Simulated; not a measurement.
# A ladder of settings on random alloy of the diamond Si-C (dilute carbon) line, x = 0.0469 (64 atoms), part 3 of 4

Aim: see how far forces, energy, pressure and gap of random alloy of the diamond Si-C (dilute carbon) line, x = 0.0469 (64 atoms) move when the settings change, and what each change costs. A setting counts as converged where the r.m.s. difference of forces stays under 1 % of the r.m.s. force.

Kohn-Sham DFT, PBE, PAW (set soft_2), plane waves.

The cell: 61 Si and 3 C. The host structure and its lattice constant were typed by rule, without a check against the phase diagram. Only the Γ point is sampled, in a cell whose shortest periodic width is 11 Å.

So far. Step 4 (R2SCAN+rVV10 (500 eV)): Forces differ from the reference by 21 meV/Å r.m.s., 2.9 % of their size; the pressure by -1.8 GPa and the gap by +0.12 eV. It took 88 s and 8 cycles; the reference's time can't be set against it, since the two runs asked for unlike analyses. Step 5 (Support functions low): Forces differ from the reference by 0.19 meV/Å r.m.s., 0.026 % of their size, well within a tolerance of 1 %; the energy by -0.42 meV/atom.

## (6) Cutoff 500 eV

A higher cutoff tests whether the basis of the reference is converged. It goes from 420 to 500 eV.

This step: Kohn-Sham DFT, PBE, PAW (set soft_2), plane waves.

File input.yaml:

```yaml
crystal:
  lattice:
    - [10.75949, 0.0, 0.0]
    - [0.0, 10.75949, 0.0]
    - [0.0, 0.0, 10.75949]
  atoms:
    [... the 64 atom lines of step 2 ...]
kpoints:
  mp_grid: { grid: [1, 1, 1] }
hamiltonian:
  xc: pbe
scf:
  occupations: { method: gaussian, width: 0.05 }
output:
  forces: true
  stress: true
  populations: true
  dos:
    method: { smearing: { sigma: 0.08 } }
    de: 0.1
    projected: { site_lists: { C: [C], Si: [Si] } }
  eigenvalues: true
basis:
  ecutwfc: "500 eV"
```

Started as:

```console
> dft run input.yaml --threads 4 --pin off --max-ram 8192MiB --backend cpu --events-out ev --progress --plain --runs-dir out
```

Numbers of over 12 decimals in the logs are rounded to 6 here.

Log:

```text
[...]
Crystal: 64 atoms, lattice volume = 1245.590 Å³
Basis set: ecut = 500 eV, 31463 PW (Γ), exchange–correlation on 160×160×160 points (8 copies of the dense FFT grid, shifted against one another)
Bands: 192, of which v1, the nominal top of the filled ones, is band 128 counted from 1 (127 counted from 0)
Symmetry: 1 space group operations
[...]
k-points: 1
[...]
SCF iter   1: F=—  HF=-39520.074632 eV  |F-HF|=—  |Δ(HF+E_count)|=         —  Δρ=2.76e-3  dr2=1.68e-1  ethr=1.77e-3  ⟨swp⟩=7.0  Hψ=961  notcnv=0  defer=21
[...]
SCF iter   6: F=—  HF=-39520.037561 eV  |F-HF|=—  |Δ(HF+E_count)|=   2.06e-4  Δρ=3.17e-6  dr2=1.18e-7  ethr=9.69e-10  ⟨swp⟩=2.0  Hψ=264  notcnv=0  defer=36
SCF iter   7: F=-39520.037561 eV  HF=-39520.037561 eV  |F-HF|=5.94e-9  |Δ(HF+E_count)|=   2.83e-7  Δρ=4.76e-7  dr2=4.29e-9  ethr=3.91e-11  ⟨swp⟩=22.0  Hψ=1418  notcnv=0
SCF 1 converged in 7 iterations: F = -39520.037561 eV  dr2 = 4.29e-9
[...]
SCF converged after 7 iterations
Free energy (F): -39520.037561 eV
[...]
Internal energy: -39520.037561 eV  (E = F + TS)
E sigma→0 (E₀):  -39520.037561 eV
Entropy (-TS):   -0.000000 eV (-0.000 meV/atom)
Fermi energy:    6.501417 eV
[...]
Σ components = -39520.037561   (vs F -39520.037561, Δ=0.00e0)
--- Forces (eV/Å), atoms counted from 1 ---
  atom   1  Si    -0.80829237     0.23410497    -0.17971917
  atom   2  Si     0.55343362    -0.17098371     0.45149147
  atom   3  Si    -1.81001029     1.60726516    -1.58233550
  atom   4  Si    -0.11782722    -0.01581957     0.50170129
[...]
atom  64  Si    -0.03334708    -0.09867490     0.00616785
  max |Σ_I F_I| component: 9.45e-7 eV/Å
--- Stress (GPa, compression-positive) ---
        2.193620       0.142022      -0.165992
        0.142022       2.224865       0.134903
       -0.165992       0.134903       2.080758
  P = ⅓ Tr σ = 2.1664 GPa (21.664 kbar)
--- Band table (eV) ---
[...]
--- Löwdin populations: 64 sites ---
  site symbol       q [e]
     0     Si      3.9615
     1     Si      3.9739
     2     Si      3.7932
[...]
63     Si      3.9627
  spilling = 0.009367 (of n_electrons = 256.000000)
```

Wall time 9.7 s (4 threads of Arm Neoverse V2, shared host); peak memory 1.3 GiB; 37 s of CPU time.

Forces differ from the reference by 0.12 meV/Å r.m.s., 0.016 % of their size, well within a tolerance of 1 %; the energy by -0.29 meV/atom.

## (7) Accuracy high

The program's preset is set to high. The cutoff stays at 420 eV, so this doesn't test the plane-wave basis.

Changes to input.yaml since step 6:

```diff
@@ -18,3 +18,3 @@
   dos:
-    method: { smearing: { sigma: 0.08 } }
+    method: { smearing: { sigma: 0.1 } }
     de: 0.1
@@ -22,3 +22,2 @@
   eigenvalues: true
-basis:
-  ecutwfc: "500 eV"
+accuracy: high
```

Log:

```text
[...]
Crystal: 64 atoms, lattice volume = 1245.590 Å³
Basis set: ecut = 420 eV, 24303 PW (Γ), exchange–correlation on 162×162×162 points (8 copies of the dense FFT grid, shifted against one another)
Bands: 192, of which v1, the nominal top of the filled ones, is band 128 counted from 1 (127 counted from 0)
Symmetry: 1 space group operations
[...]
k-points: 1
[...]
SCF iter   1: F=—  HF=-39520.055742 eV  |F-HF|=—  |Δ(HF+E_count)|=         —  Δρ=2.76e-3  dr2=1.68e-1  ethr=1.77e-3  ⟨swp⟩=7.0  Hψ=961  notcnv=0  defer=21
[...]
SCF iter   7: F=-39520.019141 eV  HF=-39520.019141 eV  |F-HF|=5.09e-9  |Δ(HF+E_count)|=   2.17e-7  Δρ=4.71e-7  dr2=4.22e-9  ethr=3.91e-11  ⟨swp⟩=4.0  Hψ=509  notcnv=0
SCF iter   8: F=-39520.019141 eV  HF=-39520.019141 eV  |F-HF|=3.78e-10  |Δ(HF+E_count)|=   6.38e-9  Δρ=1.38e-7  dr2=4.70e-10  ethr=1.00e-12  ⟨swp⟩=4.0  Hψ=580  notcnv=0
SCF 1 converged in 8 iterations: F = -39520.019141 eV  dr2 = 4.70e-10
[...]
SCF converged after 8 iterations
Free energy (F): -39520.019141 eV
[...]
Internal energy: -39520.019141 eV  (E = F + TS)
E sigma→0 (E₀):  -39520.019141 eV
Entropy (-TS):   -0.000000 eV (-0.000 meV/atom)
Fermi energy:    6.501408 eV
[...]
Σ components = -39520.019141   (vs F -39520.019141, Δ=0.00e0)
--- Forces (eV/Å), atoms counted from 1 ---
  atom   1  Si    -0.80831067     0.23407466    -0.17971714
  atom   2  Si     0.55342160    -0.17097927     0.45149004
  atom   3  Si    -1.81022346     1.60747718    -1.58253643
  atom   4  Si    -0.11783221    -0.01581702     0.50168773
[...]
atom  64  Si    -0.03337007    -0.09863819     0.00618320
  max |Σ_I F_I| component: 1.12e-6 eV/Å
--- Stress (GPa, compression-positive) ---
        2.193307       0.141974      -0.165982
        0.141974       2.224524       0.134882
       -0.165982       0.134882       2.080340
  P = ⅓ Tr σ = 2.1661 GPa (21.661 kbar)
--- Band table (eV) ---
[...]
--- Löwdin populations: 64 sites ---
  site symbol       q [e]
     0     Si      3.9615
     1     Si      3.9739
     2     Si      3.7932
[...]
63     Si      3.9627
  spilling = 0.009365 (of n_electrons = 256.000000)
```

Run time: 8.9 s. Hardware: 4 threads; peak memory 1.2 GiB; 34 s of CPU time.

Forces differ from the reference by 0.002 meV/Å r.m.s., 3.0e-4 % of their size.

## (8) Norm-conserving potentials (1116 eV)

The potentials are swapped, which tests an error that a higher cutoff doesn't remove. Both sets freeze the same number of core electrons. Besides, the cutoff goes from 420 to 1116 eV.

This step: Kohn-Sham DFT, PBE, norm-conserving pseudopotentials, plane waves.

Changes to input.yaml since step 7:

```diff
@@ -11,2 +11,3 @@
   xc: pbe
+  pseudopotentials: { kind: nc }
 scf:
@@ -18,3 +19,3 @@
   dos:
-    method: { smearing: { sigma: 0.1 } }
+    method: { smearing: { sigma: 0.15 } }
     de: 0.1
@@ -22,2 +23 @@
   eigenvalues: true
-accuracy: high
```

Log:

```text
[...]
Crystal: 64 atoms, lattice volume = 1245.590 Å³
Basis set: ecut = 1115.666836 eV, 105591 PW (Γ), exchange–correlation on 240×240×240 points (8 copies of the dense FFT grid, shifted against one another)
Bands: 192, of which v1, the nominal top of the filled ones, is band 128 counted from 1 (127 counted from 0)
Symmetry: 1 space group operations
[...]
k-points: 1
[...]
SCF iter   1: F=—  HF=-7505.654377 eV  |F-HF|=—  |Δ(HF+E_count)|=         —  Δρ=5.00e-2  dr2=3.82e1  ethr=3.10e-3  ⟨swp⟩=8.0  Hψ=1087  notcnv=0  defer=23
[...]
SCF iter  10: F=—  HF=-7497.315757 eV  |F-HF|=—  |Δ(HF+E_count)|=   2.01e-6  Δρ=2.86e-6  dr2=2.36e-7  ethr=4.63e-10  ⟨swp⟩=2.0  Hψ=264  notcnv=0  defer=56
SCF iter  11: F=-7497.315757 eV  HF=-7497.315757 eV  |F-HF|=2.11e-8  |Δ(HF+E_count)|=   1.37e-7  Δρ=1.30e-6  dr2=4.45e-8  ethr=3.91e-11  ⟨swp⟩=28.0  Hψ=1788  notcnv=0
SCF 1 converged in 11 iterations: F = -7497.315757 eV  dr2 = 4.45e-8
SCF converged after 11 iterations
Free energy (F): -7497.315757 eV
[...]
Internal energy: -7497.315757 eV  (E = F + TS)
E sigma→0 (E₀):  -7497.315757 eV
Entropy (-TS):   -0.000000 eV (-0.000 meV/atom)
Fermi energy:    6.505248 eV
[...]
Σ components = -7497.315757   (vs F -7497.315757, Δ=0.00e0)
--- Forces (eV/Å), atoms counted from 1 ---
  atom   1  Si    -0.80995586     0.23445778    -0.18042900
  atom   2  Si     0.55693961    -0.17443704     0.44886206
  atom   3  Si    -1.81042476     1.60817117    -1.58224431
  atom   4  Si    -0.11986174    -0.01543192     0.50771886
[...]
atom  64  Si    -0.03412238    -0.09886519     0.00710765
  max |Σ_I F_I| component: 5.78e-6 eV/Å
--- Stress (GPa, compression-positive) ---
        2.139975       0.143380      -0.166690
        0.143380       2.171240       0.135386
       -0.166690       0.135386       2.028604
  P = ⅓ Tr σ = 2.1133 GPa (21.133 kbar)
--- Band table (eV) ---
[...]
--- Löwdin populations: 64 sites ---
  site symbol       q [e]
     0     Si      3.9626
     1     Si      3.9763
     2     Si      3.7895
[...]
63     Si      3.9630
  spilling = 0.009072 (of n_electrons = 256.000000)
```

Wall time 33 s (4 threads); peak memory 3.3 GiB.

Forces differ from the reference by 2.3 meV/Å r.m.s., 0.32 % of their size; the pressure by -0.053 GPa. It took 33 s and 11 cycles; the reference's time can't be set against it, since the two runs asked for unlike analyses.

## (9) Other settings

Changed here: basis.precision = "f64", crystal.symmetry.detect = false, scf.eigensolver.kind = "davidson" and scf.occupations.method = "methfessel_paxton".

This step: Kohn-Sham DFT, PBE, PAW (set soft_2), plane waves.

File input.yaml:

```yaml
crystal:
  lattice:
    - [10.75949, 0.0, 0.0]
    - [0.0, 10.75949, 0.0]
    - [0.0, 0.0, 10.75949]
  atoms:
    [... the 64 atom lines of step 2 ...]
  symmetry: { detect: false }
kpoints:
  mp_grid: { grid: [1, 1, 1] }
hamiltonian:
  xc: pbe
scf:
  occupations: { method: methfessel_paxton, width: 0.05 }
  eigensolver: { kind: davidson }
output:
  forces: true
  stress: true
  populations: true
  dos:
    method: { smearing: { sigma: 0.08 } }
    de: 0.1
    projected: { site_lists: { C: [C], Si: [Si] } }
  eigenvalues: true
basis:
  precision: f64
```

Log:

```text
[...]
Crystal: 64 atoms, lattice volume = 1245.590 Å³
Basis set: ecut = 420 eV, 24303 PW (Γ), exchange–correlation on 144×144×144 points (8 copies of the dense FFT grid, shifted against one another)
Bands: 192, of which v1, the nominal top of the filled ones, is band 128 counted from 1 (127 counted from 0)
Symmetry: 1 space group operations
k-points: 1
[...]
SCF iter   1: F=—  HF=-39520.051192 eV  |F-HF|=—  |Δ(HF+E_count)|=         —  Δρ=2.79e-3  dr2=1.75e-1  ethr=1.77e-3  ⟨swp⟩=16.0  Hψ=1178  notcnv=0
[...]
SCF iter   3: F=—  HF=-39520.016324 eV  |F-HF|=—  |Δ(HF+E_count)|=   1.05e-2  S|Δr|=    0.00e0  Δρ=3.13e-4  dr2=1.77e-3  ethr=5.34e-7  ⟨swp⟩=5.0  Hψ=869  notcnv=0
eigensolver tolerance schedule calibrated: the retry pair's looser diagonalisation under-reported the residual by θ = 0.23 (0.14/decade); ethr = c·dr2/N_el runs at the constant in force after the calibration composes with the one it found (an armed cap, an earlier calibration), c = 5.3e-2
SCF iter   4: F=—  HF=-39520.017158 eV  |F-HF|=—  |Δ(HF+E_count)|=   8.34e-4  S|Δr|=    0.00e0  Δρ=8.42e-5  dr2=2.30e-4  ethr=3.65e-7  ⟨swp⟩=3.0  Hψ=419  notcnv=0
[...]
SCF iter   7: F=-39520.019141 eV  HF=-39520.019141 eV  |F-HF|=1.52e-8  |Δ(HF+E_count)|=   3.87e-7  S|Δr|=    0.00e0  Δρ=8.78e-7  dr2=1.25e-8  ethr=1.96e-10  ⟨swp⟩=3.0  Hψ=429  notcnv=0
SCF 1 converged in 7 iterations: F = -39520.019141 eV  dr2 = 1.25e-8
  Residual-converged pass: ⟨swp⟩=3.0  Hψ=428  notcnv=0  max |occ|·‖R‖ = 5.9e-6 eV (tolerance 6.7e-6 eV)  dr2=1.15e-8  dr2_onsite=2.32e-10  max |Δocc| = 2.5e-10
[...]
SCF converged after 7 iterations
[...]
Free energy (F): -39520.019141 eV
[...]
Internal energy: -39520.019142 eV  (E = F + TS)
E sigma→0 (E₀):  -39520.019142 eV
Entropy (-TS):   0.000001 eV (0.000 meV/atom)
Fermi energy:    6.501403 eV
Step filling:    the computed levels leave a gap of 0.3759 eV = 7.5 smearing widths at the electron count; against every level under it full and every level over it empty, smearing changes F+E_penalty+E_count by +1.93e-5 meV and its σ→0 estimate by -1.21e-4 meV
[...]
Σ components = -39520.019141   (vs F -39520.019141, Δ=0.00e0)
--- Forces (eV/Å), atoms counted from 1 ---
  atom   1  Si    -0.80830880     0.23407816    -0.17971823
  atom   2  Si     0.55341569    -0.17097665     0.45148365
  atom   3  Si    -1.81022345     1.60747961    -1.58253692
  atom   4  Si    -0.11783553    -0.01581187     0.50168216
[...]
atom  64  Si    -0.03336797    -0.09863777     0.00618504
  max |Σ_I F_I| component: 5.78e-6 eV/Å
--- Stress (GPa, compression-positive) ---
        2.193341       0.141972      -0.165983
        0.141972       2.224558       0.134882
       -0.165983       0.134882       2.080370
  P = ⅓ Tr σ = 2.1661 GPa (21.661 kbar)
--- Band table (eV) ---
[...]
--- Löwdin populations: 64 sites ---
  site symbol       q [e]
     0     Si      3.9615
     1     Si      3.9739
     2     Si      3.7932
[...]
63     Si      3.9627
  spilling = 0.009365 (of n_electrons = 256.000000)
```

It took 14 s on 4 threads; peak memory 1.1 GiB.

Forces differ from the reference by 0.003 meV/Å r.m.s., 4.0e-4 % of their size. It took 14 s and 7 cycles; the reference's time can't be set against it, since the two runs asked for unlike analyses.

## (10) What each setting buys

Differences are against the plane-wave reference (Kohn-Sham DFT, PBE, PAW (set soft_2), plane waves), whose r.m.s. force component is 0.717 eV/Å. Energies are set beside the reference only for runs with its functional, potentials and electron count. The program adds a Pulay correction for the finite basis to its stress, so pressure follows the cutoff otherwise than in a code without one. Times are for 4 threads of Arm Neoverse V2, shared host. The reference's time includes ELF and grids, which some other runs skip.

```
                                                                                                                                         run  Δ force, r.m.s. (meV/Å)  share of r.m.s. force (%)  Δ energy (meV/atom)  Δ pressure (GPa)  Δ gap (eV)  cycles   time  host memory (GiB)
                                                                                                                                   reference                        -                          -                    -                 -           -       7  8.8 s                1.0
                                                                                               charge +1 (smearing 0.025 eV, spin polarised)                     49.0                       6.84                    -                 -           -      15   14 s                1.5
                                                                                                                       r2SCAN+rVV10 (500 eV)                     20.7                       2.89                    -             -1.83       0.125       8   88 s                3.9
                                                                                                                       support functions low                    0.188                     0.0262               -0.422           -3.0e-4      3.0e-4       9   55 s                1.7
                                                                                                                               cutoff 500 eV                    0.117                     0.0164               -0.288            4.0e-4      1.0e-4       7  9.7 s                1.3
                                                                                                                               accuracy high                    0.002                     3.0e-4                    0                 0           0       8  8.9 s                1.2
                                                                                                        norm-conserving potentials (1116 eV)                     2.30                      0.321                    -           -0.0528     -5.0e-4      11   33 s                3.3
basis.precision = "f64", crystal.symmetry.detect = false, scf.eigensolver.kind = "davidson" and scf.occupations.method = "methfessel_paxton"                    0.003                     4.0e-4                    -                 0           0       7   14 s                1.1
```

(Continued in part 4 of 4.)

[Logs are printed without paths, hosts, clocks, repeated set-up lines and the standing remarks that a program may print on its own settings, such as how far it seeks lower states.]

[Hosts, paths, dates, database ids (printed as entryN), source tags and the programs' standing remarks are cut or masked in the printed files.]
